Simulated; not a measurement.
# AlAs monolayer: modes against uniaxial strain along a, the zigzag direction, with the width clamped, part 2 of 2

Wanted: the shifts of the zone-centre modes of AlAs monolayer with strain.

DFT PBEsol, scalar-relativistic, plane waves, PAW; PAW set soft_1.

So far, highest optical mode at the zone centre (no LO-TO term) (cm⁻¹): step 4 (modes at rest) 412; step 6 (strain 5 %) 390.

## Step 7: A member of the series: uniaxial strain of -3 % along a, the zigzag direction, with the width clamped

The cell takes a uniaxial strain of -3 % along a, the zigzag direction, with the width clamped. The cell is held, and the atoms relax in it.

The input, input.yaml:

```yaml
crystal:
  lattice:
    - [3.905625967, 0.0, 0.0]
    - [-1.9528129835, 3.4869807268, 0.0]
    - [0.0, 0.0, 24.7]
  atoms:
    - { symbol: Al, position: [0.3345390605, 0.6690781209, 0.414558549] }
    - { symbol: As, position: [0.6654609395, 0.3309218791, 0.3951580502] }
  periodic: [true, true, false]
kpoints:
  mp_grid: { grid: [9, 9, 1] }
hamiltonian:
  xc: pbesol
  pseudopotentials: { kind: paw, paw: { folder: soft_1 }, xc_functional: pbe }
scf:
  occupations: { method: fixed }
output:
  forces: true
  stress: true
  eigenvalues: true
relax:
  adjacent_minimum: "off"
  f_tol: 0.001
  max_steps: 60
```

Started as:

```sh
dft run input.yaml --threads 4 --pin off --max-ram 16384MiB --backend cpu --events-out ev --progress --plain --runs-dir out
```

It took 14 s on 4 threads of Arm Neoverse V1, shared host; peak memory 0.6 GiB; 52 s of CPU time.

Relaxation path:

| step | energy less that of the first step (eV) | largest force component (eV/Å) |
| --- | --- | --- |
| 1 | 0.0000 | 0.1184 |
| 2 | -0.0008 | 0.0324 |
| 3 | -0.0011 | 0.0046 |
| 4 | -0.0011 | 0.0001 |

The run keeps the 2 symmetry operations that it works with, so distortions that break them were not tested.

The atoms that moved most (Å):

| atom | dx | dy | dz | length |
| --- | --- | --- | --- | --- |
| Al1 | 0.000 | 0.004 | 0.013 | 0.013 |
| As2 | 0.000 | -0.004 | -0.013 | 0.013 |

Final coordinates:

```xyz
2
Lattice="3.9056 0.0000 0.0000 -1.9528 3.4870 0.0000 0.0000 0.0000 24.7000" Properties=species:S:1:pos:R:3
Al    0.0000    2.3374   10.2522
As    1.9528    1.1496    9.7478
```

Numbers from this step:

* gap on the k-mesh: 2.101 eV
* area per atom: 6.809 Å²

The largest force component left is 0.057 meV/Å.

## Step 8: Modes of this member: uniaxial strain of -3 % along a, the zigzag direction, with the width clamped

The zone-centre modes follow for uniaxial strain of -3 % along a, the zigzag direction, with the width clamped.

input.yaml, the sections that differ from step 7:

```yaml
crystal:
  lattice:
    - [3.905625967, 0.0, 0.0]
    - [-1.9528129835, 3.4869807268, 0.0]
    - [0.0, 0.0, 24.7]
  atoms:
    - { symbol: Al, position: [0.3351601217, 0.6703202433, 0.4150673632] }
    - { symbol: As, position: [0.6648398783, 0.3296797567, 0.394649236] }
  periodic: [true, true, false]
output:
  eigenvalues: true
phonons:
  method: dfpt
# kpoints, hamiltonian, scf: as in step 7
# relax: removed
```

The job ended after 22 s (4 threads; peak memory 0.88 GiB).

Numbers from this step:

* sum-rule residual before enforcement: 1.75e-4 eV/Å²
* highest optical mode at the zone centre (no LO-TO term): 424.6 cm⁻¹
* lowest optical zone-centre mode: 154.1 cm⁻¹

Without the LO-TO term. Patterns of degenerate modes are one choice out of their space. The modes at Γ (shares of kinetic energy by element, %):

| mode | frequency (cm⁻¹) | symmetry | Al % | As % |
| --- | --- | --- | --- | --- |
| 1 | 0.0 | acoustic | 26 | 74 |
| 2 | 0.0 | acoustic | 26 | 74 |
| 3 | 0.0 | acoustic | 26 | 74 |
| 4 | 154.1 | A' | 74 | 26 |
| 5 | 423.8 | A'' | 74 | 26 |
| 6 | 424.6 | A' | 74 | 26 |

Displacements in mode 4 (154.1 cm⁻¹), the largest set to 1:
```
Al1  0.00 -0.01  1.00
As2  0.00  0.00 -0.36
```

Displacements in mode 5 (423.8 cm⁻¹), the largest set to 1:
```
Al1  1.00  0.00  0.00
As2 -0.36  0.00  0.00
```

The lowest optical mode is real, 154 cm⁻¹, and the highest lies at 424.6 cm⁻¹.

For the highest optical mode at the zone centre (no LO-TO term), step 4 gave 412 cm⁻¹; this run, with strain -3 %, gives 425 cm⁻¹ (+3 %).

## Step 9: The series together

The members are set side by side, also those not shown above.

Energies are extrapolated to zero smearing, and E0 is that at rest; the cell is clamped and the atoms are relaxed. State of the crystal along the series:

| strain (%) | E - E0 (meV/atom) | gap on mesh (eV) |
| --- | --- | --- |
| -3 | 10.54 | 2.101 |
| -2 | 4.666 | 2.014 |
| -1 | 1.164 | 1.913 |
| 0 | 0 | 1.803 |
| 1 | 1.142 | 1.684 |
| 2 | 4.552 | 1.558 |
| 3 | 10.19 | 1.429 |
| 4 | 18.01 | 1.298 |
| 5 | 27.96 | 1.166 |

Optical modes are counted from below at rest and tracked from member to member by their patterns, and modes that stay within 0.3 cm⁻¹ of each other stand once; labels, where given, are those at rest, then, where named, those of the strained cell; the cell is clamped and the atoms are relaxed. Optical modes along the series:

| strain (%) | optical mode 1 A1 to A' (cm⁻¹) | optical mode 2 E to A'' single part (cm⁻¹) | optical mode 3 E to A' single part (cm⁻¹) |
| --- | --- | --- | --- |
| -3 | 154.1 | 423.8 | 424.6 |
| -2 | 145.8 | 420.7 | 420.6 |
| -1 | 137.6 | 416.9 | 416.6 |
| 0 | 129.9 | 412.3 | 412.3 |
| 1 | 122 | 407.2 | 408.1 |
| 2 | 114.6 | 401.3 | 403.7 |
| 3 | 107.7 | 394.6 | 399.1 |
| 4 | 101.2 | 387.2 | 394.5 |
| 5 | 95.47 | 379.1 | 389.8 |

Value and slope at zero strain of a cubic (a lower polynomial where under five rows exist) through the rows within 2 % of rest. Slopes at rest:

| mode | frequency (cm⁻¹) | shift per percent of strain (cm⁻¹) |
| --- | --- | --- |
| optical mode 1 A1 to A' | 129.8 | -7.76 |
| optical mode 2 E to A'' single part | 412.4 | -4.88 |
| optical mode 3 E to A' single part | 412.4 | -4.3 |

## Step 10: Outcome

```yaml
members: 9
highest_optical_mode_at_the_zone_centre_no_lo_to_term_at_rest: 412.3 cm⁻¹
optical_mode_1_a1_to_a_shift_per_percent: -7.76 cm⁻¹
optical_mode_2_e_to_a_single_part_shift_per_percent: -4.88 cm⁻¹
optical_mode_3_e_to_a_single_part_shift_per_percent: -4.30 cm⁻¹
```

What this shows: The strain lowers the symmetry: the level at 412.3 cm⁻¹ splits, into 379.1 and 389.8 cm⁻¹ at +5 %. The fastest shift in the table of slopes is -7.8 cm⁻¹ for each percent (optical mode 1 A1 to A'). The width is clamped, so the contraction across the strain that a free sheet shows is left out. These are harmonic frequencies at zero temperature: anharmonic shifts, linewidths and thermal expansion are left out. The starting cell was built on a prototype and not taken from a measurement. The PAW files were made for PBE; the program adapts parts of them to the functional of the run, but their partial waves stay those of PBE, an approximation that was not tested in this session. Only the zone centre was solved, so an instability at another wavevector cannot show here. In a sheet the LO-TO splitting vanishes at the zone centre, so no such term is missing here.

[Logs are printed without paths, hosts, clocks, repeated set-up lines and the standing remarks that a program may print on its own settings, such as how far it seeks lower states.]

[Hosts, paths, dates, database ids (printed as entryN), source tags and the programs' standing remarks are cut or masked in the printed files.]
